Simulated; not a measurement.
# λ, α²F and ρ(T) of AgIr in the L11 ordering

Aim: how strongly do electrons couple to phonons in AgIr in the L11 ordering, and what resistivity does that give?

Main program and level: unnamed code; DFT PBE, scalar-relativistic, plane waves, PAW.

The structure was built from a prototype and need not be the compound's stable phase.

**1. Starting point**

The structure is trigonal, space group R-3m (No. 166). Conventional cell: a = 2.806 Å, b = 2.806 Å, c = 13.749 Å, α = 90.00°, β = 90.00°, γ = 120.00°. Nearest to Ag lie 6 Ag at 2.81 Å and 6 Ir at 2.81 Å. Nearest to Ir lie 6 Ag at 2.81 Å and 6 Ir at 2.81 Å. Farther neighbours are not listed.

**2. Relaxation**

Lattice constant and positions set the bands and the force constants, so the cell is relaxed first.

Contents of input.yaml:

```yaml
crystal:
  lattice:
    - [3.96894, 1.98447, 1.98447]
    - [1.98447, 3.96894, 1.98447]
    - [1.98447, 1.98447, 3.96894]
  atoms:
    - { symbol: Ag, position: [0.0, 0.0, 0.0] }
    - { symbol: Ir, position: [0.5, 0.5, 0.5] }
kpoints:
  mp_grid: { grid: [12, 12, 12] }
hamiltonian:
  xc: pbe
scf:
  occupations: { method: gaussian, width: 0.1 }
output:
  forces: true
  stress: true
  eigenvalues: true
  write_density: true
  write_potential: true
  elf: true
  volumetric_format: npy
relax:
  adjacent_minimum: "off"
  f_tol: 0.005
  max_steps: 80
  cell: { stress_tol: 0.05 }
```

On the command line:

```sh
$ dft run input.yaml --threads 4 --pin off --max-ram 8192MiB --backend cpu --events-out ev --progress --plain --runs-dir out
```

Numbers of over 12 decimals in the logs are rounded to 6 here.

What it wrote:

```text
basis.fft_grid_basis auto: the FFT boxes are laid along the combinations [[1, -1, 0], [0, 1, 0], [0, -1, 1]] of the cell's own vectors, 2.806, 4.861 and 2.806 Å long. The dense box has 20×36×20 points. Along the cell's own vectors, as sized, it would have 36×36×36, 3.24 times as many. Of the 12 symmetry operations that the crystal satisfies within crystal.symmetry.tolerance (time reversal apart; of a slab, those that [...]
Engine: dft, x86_64-unknown-linux-gnu
Pseudopotentials: kind: paw
Pseudopotential: Ag, paw, valence charge 19, recommended cutoff 420 eV (normal), Ag.paw
Pseudopotential: Ir, paw, valence charge 17, recommended cutoff 420 eV (normal), Ir.paw
Functional definition: PBE
  parameter kappa = 0.804
  parameter beta = 0.066725
  exchange = pbe_x(kappa = kappa, mu = beta*pi^2/3)
  correlation = pbe_c(beta = beta)
Crystal: 2 atoms, lattice volume = 31.260 Å³
Basis set: ecut = 420 eV, 609 PW (Γ), FFT grids on a1−a2, a2, −a2+a3, exchange–correlation on 40×72×40 points (8 copies of the dense FFT grid, shifted against one another)
Bands: 22, of which v1, the nominal top of the filled ones, is band 18 counted from 1 (17 counted from 0)
Symmetry: 12 space group operations
Space group: R-3m (ITA 166), of the structure as read, at distance tolerance 3.2e-5 Å
k-points: 189 of 1728
Non-local potential: Ag, projectors of the file, l = 0: 3, l = 1: 2, l = 2: 2, l = 3: 1
Non-local potential: Ir, projectors of the file, l = 0: 3, l = 1: 2, l = 2: 2, l = 3: 1
PAW form: soft (Blöchl's): semilocal exchange-correlation on the pseudo side does not see the compensation charge
PAW one-centre angular grid: Ag, 590 points (default); XC on 64 Gauss nodes
PAW one-centre angular grid: Ir, 590 points (default); XC on 64 Gauss nodes
Initial density: superposition of atomic densities (neutral atoms: chi_scale 0, normalization atom), corrected by the library's trained network
Initial wavefunctions: pseudopotential atomic-orbital guess
Functional: x = pbe(κ = 0.804, μ = 0.219515), c = pbe(β = 0.066725)
SCF iter   1: F=—  HF=-19525.095917 eV  |F-HF|=—  |Δ(HF+E_count)|=         —  Δρ=7.30e-3  dr2=2.73e-2  ethr=1.77e-3  ⟨swp⟩=4.2  Hψ=15390  notcnv=0
preconditioner: auto → Kerker (q_TF=auto, 2.793 Å⁻¹)  [metal: Δε(μ)=0.008 eV  Ē_g=9.551 eV  σ=0.100 eV  W_gap=0.05  n_scr=16 (ndim 8)  ℏωp=29.7 eV  f_vac=0.000  D(μ)=2.57/eV (n_scr^D=28)]
SCF iter   2: F=—  HF=-19525.092560 eV  |F-HF|=—  |Δ(HF+E_count)|=   3.36e-3  Δρ=3.75e-3  dr2=7.85e-3  ethr=7.58e-5  ⟨swp⟩=1.0  Hψ=5670  notcnv=0
SCF iter   3: F=—  HF=-19525.090946 eV  |F-HF|=—  |Δ(HF+E_count)|=   1.61e-3  Δρ=1.27e-3  dr2=1.20e-3  ethr=2.18e-5  ⟨swp⟩=1.7  Hψ=5272  notcnv=0
SCF iter   4: F=—  HF=-19525.090696 eV  |F-HF|=—  |Δ(HF+E_count)|=   2.49e-4  Δρ=5.42e-4  dr2=1.08e-4  ethr=3.34e-6  ⟨swp⟩=1.1  Hψ=4173  notcnv=0
SCF iter   5: F=—  HF=-19525.090664 eV  |F-HF|=—  |Δ(HF+E_count)|=   3.28e-5  Δρ=1.52e-4  dr2=8.00e-6  ethr=3.01e-7  ⟨swp⟩=2.1  Hψ=5875  notcnv=0
SCF iter   6: F=—  HF=-19525.090656 eV  |F-HF|=—  |Δ(HF+E_count)|=   7.80e-6  Δρ=5.63e-5  dr2=7.28e-7  ethr=2.22e-8  ⟨swp⟩=2.5  Hψ=6695  notcnv=0
SCF iter   7: F=-19525.090656 eV  HF=-19525.090656 eV  |F-HF|=1.34e-8  |Δ(HF+E_count)|=   1.71e-7  Δρ=9.54e-6  dr2=3.06e-8  ethr=2.78e-10  ⟨swp⟩=7.9  Hψ=25391  notcnv=0
SCF 1 converged in 7 iterations: F = -19525.090656 eV  dr2 = 3.06e-8
  greatest PAW one-centre occupation: 1.000 electrons in one spin orbital (limit 2), on the Ag atom at site 0 (counted from 0), in its partial waves of l = 0
relax step   1: F+E_penalty+E_count = -19525.09065565 eV  Δ(F+E_penalty+E_count) = +0.000e0 eV  max|allowed force component| = 6.311e-30 eV/Å  Δτ_max = 0.0000 Å  P = +1.390 GPa  Ω = 31.260 Å³  (7 SCF iters, dr2 threshold 1.00e-7 eV, accepted)
Crystal: 2 atoms, lattice volume = 31.719 Å³
Basis set: ecut = 420 eV, 635 PW (Γ), FFT grids on a1−a2, a2, −a2+a3, exchange–correlation on 40×72×40 points (8 copies of the dense FFT grid, shifted against one another)
Initial density: handed on by an earlier stage of this run
Initial wavefunctions: those handed on with the density
iter 1 solved again at ethr=1.33e-4 eV; its pass at ethr=3.10e-3 eV (dr2=4.79e-2 eV) is discarded
SCF iter   1: F=—  HF=-19525.149220 eV  |F-HF|=—  |Δ(HF+E_count)|=         —  Δρ=1.00e-2  dr2=4.69e-2  ethr=1.33e-4  ⟨swp⟩=1.0  Hψ=21178  notcnv=0
preconditioner: auto → Kerker (q_TF=auto, 2.786 Å⁻¹)  [metal: Δε(μ)=0.008 eV  Ē_g=9.460 eV  σ=0.100 eV  W_gap=0.05  n_scr=16 (ndim 8)  ℏωp=29.5 eV  f_vac=0.000  D(μ)=2.29/eV (n_scr^D=28)]
SCF iter   2: F=—  HF=-19525.141986 eV  |F-HF|=—  |Δ(HF+E_count)|=   7.23e-3  Δρ=3.58e-3  dr2=6.03e-3  ethr=1.30e-4  ⟨swp⟩=1.2  Hψ=4594  notcnv=0
SCF iter   3: F=—  HF=-19525.140908 eV  |F-HF|=—  |Δ(HF+E_count)|=   1.08e-3  Δρ=1.60e-3  dr2=1.49e-3  ethr=1.68e-5  ⟨swp⟩=1.0  Hψ=4162  notcnv=0
SCF iter   4: F=—  HF=-19525.140547 eV  |F-HF|=—  |Δ(HF+E_count)|=   3.61e-4  Δρ=4.18e-4  dr2=7.40e-5  ethr=4.13e-6  ⟨swp⟩=2.2  Hψ=5861  notcnv=0
SCF iter   5: F=—  HF=-19525.140519 eV  |F-HF|=—  |Δ(HF+E_count)|=   2.86e-5  Δρ=1.30e-4  dr2=5.57e-6  ethr=2.05e-7  ⟨swp⟩=2.2  Hψ=5929  notcnv=0
SCF iter   6: F=—  HF=-19525.140518 eV  |F-HF|=—  |Δ(HF+E_count)|=   8.20e-7  Δρ=3.18e-5  dr2=3.52e-7  ethr=1.55e-8  ⟨swp⟩=2.7  Hψ=7184  notcnv=0
SCF iter   7: F=-19525.140518 eV  HF=-19525.140518 eV  |F-HF|=2.96e-9  |Δ(HF+E_count)|=   6.90e-9  Δρ=6.53e-6  dr2=1.07e-8  ethr=5.56e-10  ⟨swp⟩=8.0  Hψ=24930  notcnv=0
SCF 2 converged in 7 iterations: F = -19525.140518 eV  dr2 = 1.07e-8
relax step   2: F+E_penalty+E_count = -19525.14051782 eV  Δ(F+E_penalty+E_count) = -4.986e-2 eV  max|allowed force component| = 1.178e-28 eV/Å  Δτ_max = 0.0000 Å  P = -0.164 GPa  Ω = 31.719 Å³  energy of the carried Pulay correction = -1.778e-4 eV  (7 SCF iters, dr2 threshold 2.00e-7 eV, accepted)
Crystal: 2 atoms, lattice volume = 31.647 Å³
Basis set: ecut = 420 eV, 623 PW (Γ), FFT grids on a1−a2, a2, −a2+a3, exchange–correlation on 40×72×40 points (8 copies of the dense FFT grid, shifted against one another)
iter 1 solved again at ethr=1.72e-7 eV; its pass at ethr=3.10e-3 eV (dr2=6.20e-5 eV) is discarded
SCF iter   1: F=—  HF=-19525.140615 eV  |F-HF|=—  |Δ(HF+E_count)|=         —  Δρ=3.94e-4  dr2=3.84e-5  ethr=1.72e-7  ⟨swp⟩=2.2  Hψ=19874  notcnv=0
preconditioner: auto → Kerker (q_TF=auto, 2.788 Å⁻¹)  [metal: Δε(μ)=0.002 eV  Ē_g=9.434 eV  σ=0.100 eV  W_gap=0.01  n_scr=16 (ndim 8)  ℏωp=29.5 eV  f_vac=0.000  D(μ)=2.43/eV (n_scr^D=28)]
SCF iter   2: F=—  HF=-19525.140607 eV  |F-HF|=—  |Δ(HF+E_count)|=   7.69e-6  Δρ=1.72e-4  dr2=5.20e-6  ethr=1.07e-7  ⟨swp⟩=1.1  Hψ=4197  notcnv=0
SCF iter   3: F=—  HF=-19525.140606 eV  |F-HF|=—  |Δ(HF+E_count)|=   7.21e-7  Δρ=6.38e-5  dr2=1.31e-6  ethr=1.45e-8  ⟨swp⟩=1.1  Hψ=4321  notcnv=0
SCF iter   4: F=-19525.140606 eV  HF=-19525.140606 eV  |F-HF|=6.61e-8  |Δ(HF+E_count)|=   1.69e-7  Δρ=2.24e-5  dr2=1.39e-7  ethr=5.56e-10  ⟨swp⟩=6.0  Hψ=25959  notcnv=0
SCF 3 converged in 4 iterations: F = -19525.140606 eV  dr2 = 1.39e-7
relax step   3: F+E_penalty+E_count = -19525.14060624 eV  Δ(F+E_penalty+E_count) = -8.843e-5 eV  max|allowed force component| = 3.955e-28 eV/Å  Δτ_max = 0.0000 Å  P = +0.427 GPa  Ω = 31.647 Å³  energy of the carried Pulay correction = -1.424e-4 eV  (4 SCF iters, dr2 threshold 2.00e-7 eV, accepted)
[...]
relax step   4: F+E_penalty+E_count = -19525.14066744 eV  Δ(F+E_penalty+E_count) = -6.120e-5 eV  max|allowed force component| = 1.683e-28 eV/Å  Δτ_max = 0.0000 Å  P = -0.010 GPa  Ω = 31.714 Å³  energy of the carried Pulay correction = -1.737e-4 eV  (4 SCF iters, dr2 threshold 2.00e-7 eV, accepted)
Initial wavefunctions: pseudopotential atomic-orbital guess (no wavefunctions were taken with the density)
iter 1 solved again at ethr=1.18e-8 eV; its pass at ethr=3.10e-3 eV (dr2=4.25e-6 eV) is discarded
SCF iter   1: F=—  HF=-19525.140662 eV  |F-HF|=—  |Δ(HF+E_count)|=         —  Δρ=3.37e-4  dr2=1.39e-6  ethr=1.18e-8  ⟨swp⟩=3.0  Hψ=26992  notcnv=0
preconditioner: auto → Kerker (q_TF=auto, 2.787 Å⁻¹)  [metal: Δε(μ)=0.001 eV  Ē_g=9.418 eV  σ=0.100 eV  W_gap=0.01  n_scr=16 (ndim 8)  ℏωp=29.5 eV  f_vac=0.000  D(μ)=2.45/eV (n_scr^D=28)]
SCF iter   2: F=—  HF=-19525.140722 eV  |F-HF|=—  |Δ(HF+E_count)|=   6.02e-5  Δρ=1.72e-4  dr2=3.67e-7  ethr=3.87e-9  ⟨swp⟩=1.0  Hψ=4158  notcnv=0
SCF iter   3: F=—  HF=-19525.140744 eV  |F-HF|=—  |Δ(HF+E_count)|=   2.17e-5  Δρ=6.82e-6  dr2=6.00e-9  ethr=1.02e-9  ⟨swp⟩=2.7  Hψ=7135  notcnv=0
SCF iter   4: F=—  HF=-19525.140744 eV  |F-HF|=—  |Δ(HF+E_count)|=   1.23e-8  Δρ=1.75e-6  dr2=8.74e-10  ethr=1.67e-11  ⟨swp⟩=2.0  Hψ=6847  notcnv=0
SCF iter   5: F=—  HF=-19525.140744 eV  |F-HF|=—  |Δ(HF+E_count)|=  2.36e-10  Δρ=3.60e-7  dr2=9.90e-11  ethr=2.43e-12  ⟨swp⟩=2.2  Hψ=7009  notcnv=0
SCF iter   6: F=-19525.140744 eV  HF=-19525.140744 eV  |F-HF|=7.28e-12  |Δ(HF+E_count)|=  2.18e-11  Δρ=1.17e-7  dr2=7.68e-12  ethr=1.00e-12  ⟨swp⟩=5.0  Hψ=17053  notcnv=0
SCF 5 converged in 6 iterations: F = -19525.140744 eV  dr2 = 7.68e-12
relax step   5: F+E_penalty+E_count = -19525.14074381 eV  Δ(F+E_penalty+E_count) = -7.637e-5 eV  max|allowed force component| = 2.524e-28 eV/Å  Δτ_max = 0.0000 Å  P = -0.003 GPa  Ω = 31.714 Å³  stress off target by 9.18e-3 GPa  SCF on the basis re-selected at this cell (its energy is not comparable with the rows above)  (6 SCF iters)
basis re-selected at this cell: Δ(F+E_penalty+E_count) = -7.637e-5 eV, ΔP = +0.006 GPa vs the last step (what re-selecting the basis moved, of the pressure what is left beyond the Pulay correction that the steps carried, after the strain that the cell walked since its last selection, with what the two solves' SCF thresholds leave and, on support functions, any second-order correction that the steps lacked; it is no m [...]
SCF converged after 6 iterations
Free energy (F): -19525.140744 eV
Harris-Foulkes:  -19525.140744 eV  (|F-HF|=7.28e-12)
Internal energy: -19525.128513 eV  (E = F + TS)
E sigma→0 (E₀):  -19525.134629 eV
Entropy (-TS):   -0.012231 eV (-6.115 meV/atom)
Fermi energy:    20.316333 eV
--- Per-component energies (eV) ---
  E_band       = -333.703166
  E_kinetic    = 1148.817514
  E_local      = -3310.101941  (includes V_loc(G=0)·N_el)
  E_nonlocal   = 153.186036
  E_hartree    = 1425.537912
  E_xc         = -452.120560
  E_vxc        = -534.054476  (∫ρ·V_xc dr)
  E_paw        = -13125.050255  (= ΣΔE_a)
  E_vpaw       = -642.626387  (= ΣTr[D̂ρ^β])
  E_aug_tail   = 0.000370  (compensation charges beyond the density's cutoff)
  E_ewald      = -5365.397589
  E_smearing   = -0.012231  (= −TS)
  E_closure    = -0.000000  (closes the sum)
  Σ components = -19525.140744   (vs F -19525.140744, Δ=0.00e0)
--- Forces (eV/Å), atoms counted from 1 ---
  atom   1  Ag     0.00000000    -0.00000000    -0.00000000
  atom   2  Ir     0.00000000    -0.00000000    -0.00000000
  max |Σ_I F_I| component: 8.41e-28 eV/Å
--- Stress (GPa, compression-positive) ---
       -0.003321      -0.002928      -0.002928
       -0.002928      -0.003321      -0.002928
       -0.002928      -0.002928      -0.003321
  P = ⅓ Tr σ = -0.0033 GPa (-0.033 kbar)
--- Band table (eV; the first three rows and the last of 189) ---
  k-point 0: bands = [... 14 lower, 16.6974, 18.1255, 18.1255, 19.6549, 20.6559, 20.6559, 25.0407, 35.0864]
  k-point 1: bands = [... 14 lower, 16.7165, 17.9245, 18.2904, 19.0158, 20.5836, 21.5449, 25.0779, 35.4927]
  k-point 2: bands = [... 14 lower, 16.7347, 17.5564, 18.2784, 18.8093, 20.3876, 22.8014, 25.3564, 35.1642]
  k-point 188: bands = [... 14 lower, 17.0168, 17.0168, 17.8181, 17.8181, 20.4026, 20.4026, 30.9501, 32.6420]
--- Relaxed structure (4 steps of the walk, 4 accepted, 1 SCFs on fresh bases) ---
  F+E_penalty+E_count = -19525.14074381 eV   max|allowed force component| = 2.524e-28 eV/Å   (the final SCF, on the basis selected at the relaxed cell)
  cell:  # Å, volume = 31.7142 Å³
    - [4.080971, 2.131361, 2.131361]
    - [2.131361, 4.080971, 2.131361]
    - [2.131361, 2.131361, 4.080971]
  atoms:
    - { symbol: Ag, position: [0, 0, 0] }
    - { symbol: Ir, position: [0.500000, 0.500000, 0.500000] }
```

Wall time 6.5 s (4 threads of Intel Xeon Platinum 8488C (Sapphire Rapids), shared host); peak memory 0.5 GiB.

The steps of the relaxation:

```csv
step,energy less that of the first step (eV),largest force component (eV/Å),pressure (GPa),volume (Å³)
1,0.0000,0.0000,1.39,31.26
2,-0.0499,0.0000,-0.16,31.72
3,-0.0500,0.0000,0.43,31.65
4,-0.0500,0.0000,-0.01,31.71
5*,-0.0501,0.0000,0.00,31.71
```

Relaxation steps marked * repeat the geometry before them on a plane-wave basis chosen anew for their cell, so energy and pressure can jump there.

The run keeps the 12 symmetry operations that it works with, so distortions that break them were not tested.

```csv
"conventional cell, symmetrised",before,after,change
a (Å),2.806,2.757,-1.8 %
b (Å),2.806,2.757,-1.8 %
c (Å),13.749,14.452,+5.1 %
volume (Å³/atom),15.63,15.86,+1.5 %
```

Final coordinates:

```
Ag Ir
1.0
     4.08097    2.13136    2.13136
     2.13136    4.08097    2.13136
     2.13136    2.13136    4.08097
Ag Ir
1 1
Direct
  0.00000 0.00000 0.00000
  0.50000 0.50000 0.50000
```

Numbers from this step:

* pressure: -0.003321 GPa
* volume per atom: 15.86 Å³
* metallic on mesh: yes
* gap on the k-mesh: 0 eV

ELF in the ac plane of the conventional cell at fractional y = 0.000, with atoms of Ag and Ir within 0.2 Å of it. It is the smooth field of the valence electrons, not physical close to the nuclei.

Ten even steps from '_' (0.14) to '@' (0.75), each cell a mean:
```
%%##**==::..______..--++**%%
::::....______..______....::
..........::::::::::........
--::::::::--======--::::::::
::::::::::----------::::::::
____......................__
____________......__________
________..::------::..______
________..::::--::....______
........____________........
++++==--::........::::--==++
++##%%##==::::--::::++####**
**####**==::::::::::==**####
==----::::..........::::----
......________..______......
________..::------::..______
________..::::::::::..______
____________......__________
..........::::::::::........
::::::::::--======--::::::::
::::::::::----==--::::::::::
............................
----::....__________..::----
@@@@##++--..______..==**##@@
```
Columns run along a (2.8 Å), rows up along c (14.5 Å), edges of the conventional cell, whose origin can differ from the input's. Atoms in or near the plane, at fractional coordinates: Ag at (0.00, 0.00), Ir at (0.00, 0.50).

Electrostatic potential energy in the ac plane of the conventional cell at fractional y = 0.000, with atoms of Ag and Ir within 0.2 Å of it. With pseudopotentials it is smooth inside the atoms' cores, unlike the true potential.

Values in eV, 24 rows by 14 columns, each cell a mean:
```
-18 -16 -12  -4   6  15  19  20  19  13   3  -7 -13 -17
  9  10  13  16  19  21  22  22  22  21  19  15  12  10
 22  22  21  20  19  17  15  15  16  17  19  21  21  22
 21  21  19  15   8   0  -6  -8  -5   2  10  16  19  21
 22  21  20  16  11   5   0  -2   0   6  13  17  20  22
 23  23  23  22  21  19  18  18  19  20  21  22  23  23
 23  23  22  21  20  18  17  16  17  19  20  22  22  23
 22  21  20  17  12   6   2   1   3   7  13  18  20  21
 22  21  20  18  14   9   6   5   7  10  15  19  21  22
 21  21  21  21  21  20  20  20  20  20  21  21  21  21
-10  -7  -2   7  15  19  21  22  21  19  13   5  -3  -8
-33 -33 -32 -26  -6   9  17  19  16   7 -12 -29 -32 -33
-32 -31 -28 -19  -1  12  18  20  17  10  -5 -22 -29 -31
  3   5   9  14  18  21  22  22  22  20  18  13   8   5
 22  22  21  21  20  18  17  17  17  19  20  21  21  22
 22  21  20  17  12   6   3   1   3   7  13  18  20  21
 22  21  20  18  14   9   6   5   6  10  15  19  21  22
 23  23  23  22  21  20  19  19  19  20  21  22  23  23
 23  23  22  21  19  17  15  15  15  17  19  21  22  23
 22  21  19  15   8   0  -6  -8  -5   2  10  16  19  21
 22  21  20  16  11   5   0  -2   1   6  13  17  20  21
 21  21  21  21  20  20  19  19  19  20  20  21  21  21
  0   2   6  11  17  20  21  22  21  20  16  10   5   1
-22 -20 -16  -8   2  13  19  20  18  11   0 -10 -17 -21
```
Columns run along a (2.8 Å; values clipped at the 3rd and 97th percentile), rows up along c (14.5 Å), edges of the conventional cell, whose origin can differ from the input's. Atoms in or near the plane, at fractional coordinates: Ag at (0.00, 0.00), Ir at (0.00, 0.50).

Valence density in the ac plane of the conventional cell at fractional y = 0.000, with atoms of Ag and Ir within 0.2 Å of it. It is the smooth field of the valence electrons, not physical close to the nuclei.

Ten steps, logarithmic in the rise over the least value, from '_' (0 e/Å³) to '@' (16 e/Å³), each cell a mean:
```
@@%%%%**==::......::==**%%@@
==----::....______....::--==
..........::::::::::........
....::::--====++====--::....
......::----======--::::....
________......::......______
________....::::::....______
____..::--========--::....__
____....::--======--::....__
............................
++++==--::..........::==++++
%%%%%%**++--::::::--++##%%%%
%%%%##**==--::..::--==**##%%
====--::......__....::::--==
____........::::::........__
____..::--========--::....__
____....::--======--::..____
________............________
______....::::::::::....____
....::::--====++====--::....
......::----======--::::....
............................
**++==--::..______..::--++++
@@@@%%##==::......--++##%%@@
```
Columns run along a (2.8 Å), rows up along c (14.5 Å), edges of the conventional cell, whose origin can differ from the input's. Atoms in or near the plane, at fractional coordinates: Ag at (0.00, 0.00), Ir at (0.00, 0.50).

The largest force is now zero by symmetry and the largest stress component 0.0033 GPa.

**3. Tight relaxation**

No force is left; the cell is relaxed once more with another smearing and tight thresholds.

Contents of input.yaml:

```yaml
crystal:
  lattice:
    - [4.0809708427, 2.131361128, 2.131361128]
    - [2.131361128, 4.0809708427, 2.131361128]
    - [2.131361128, 2.131361128, 4.0809708427]
  atoms:
    - { symbol: Ag, position: [0.0, 0.0, 0.0] }
    - { symbol: Ir, position: [0.5, 0.5, 0.5] }
kpoints:
  mp_grid: { grid: [12, 12, 12] }
hamiltonian:
  xc: pbe
scf:
  occupations: { method: methfessel_paxton, width: 0.2 }
output:
  forces: true
  stress: true
  eigenvalues: true
relax:
  adjacent_minimum: "off"
  f_tol: 0.001
  max_steps: 60
  cell: { stress_tol: 0.01 }
```

What it wrote:

```text
[the first part of the log is left out]
  E_hartree    = 1425.167070
  E_xc         = -452.129160
  E_vxc        = -534.066210  (∫ρ·V_xc dr)
  E_paw        = -13125.045711  (= ΣΔE_a)
  E_vpaw       = -642.618883  (= ΣTr[D̂ρ^β])
  E_aug_tail   = 0.000370  (compensation charges beyond the density's cutoff)
  E_ewald      = -5366.044429
  E_smearing   = -0.001556  (= −TS)
  E_closure    = 0.000000  (closes the sum)
  Σ components = -19525.134276   (vs F -19525.134276, Δ=0.00e0)
[...]
--- Stress (GPa, compression-positive) ---
        0.004993      -0.003180      -0.003180
       -0.003180       0.004993      -0.003180
       -0.003180      -0.003180       0.004993
  P = ⅓ Tr σ = 0.0050 GPa (0.050 kbar)
--- Band table (eV; the first three rows and the last of 189) ---
[...]
--- Relaxed structure (3 steps of the walk, 3 accepted, 1 SCFs on fresh bases) ---
[...]
cell:  # Å, volume = 31.7036 Å³
    - [4.079957, 2.130308, 2.130308]
    - [2.130308, 4.079957, 2.130308]
    - [2.130308, 2.130308, 4.079957]
  atoms:
    - { symbol: Ag, position: [0, 0, 0] }
    - { symbol: Ir, position: [0.500000, 0.500000, 0.500000] }
```

Wall time 4.9 s (4 threads); peak memory 0.5 GiB; 18 s of CPU time.

Little changed from the start: no atom moved by 0.005 Å and no cell edge by 0.1 %.

Numbers from this step:

```yaml
pressure: 0.004993 GPa
volume_per_atom: 15.85 Å³
```

The largest force is now zero by symmetry and the largest stress component 0.0050 GPa, small enough for phonons.

(Part 1 of 3 ends here.)

[Logs are printed without paths, hosts, clocks, repeated set-up lines and the standing remarks that a program may print on its own settings, such as how far it seeks lower states.]

[Hosts, paths, dates, database ids (printed as entryN), source tags and the programs' standing remarks are cut or masked in the printed files.]
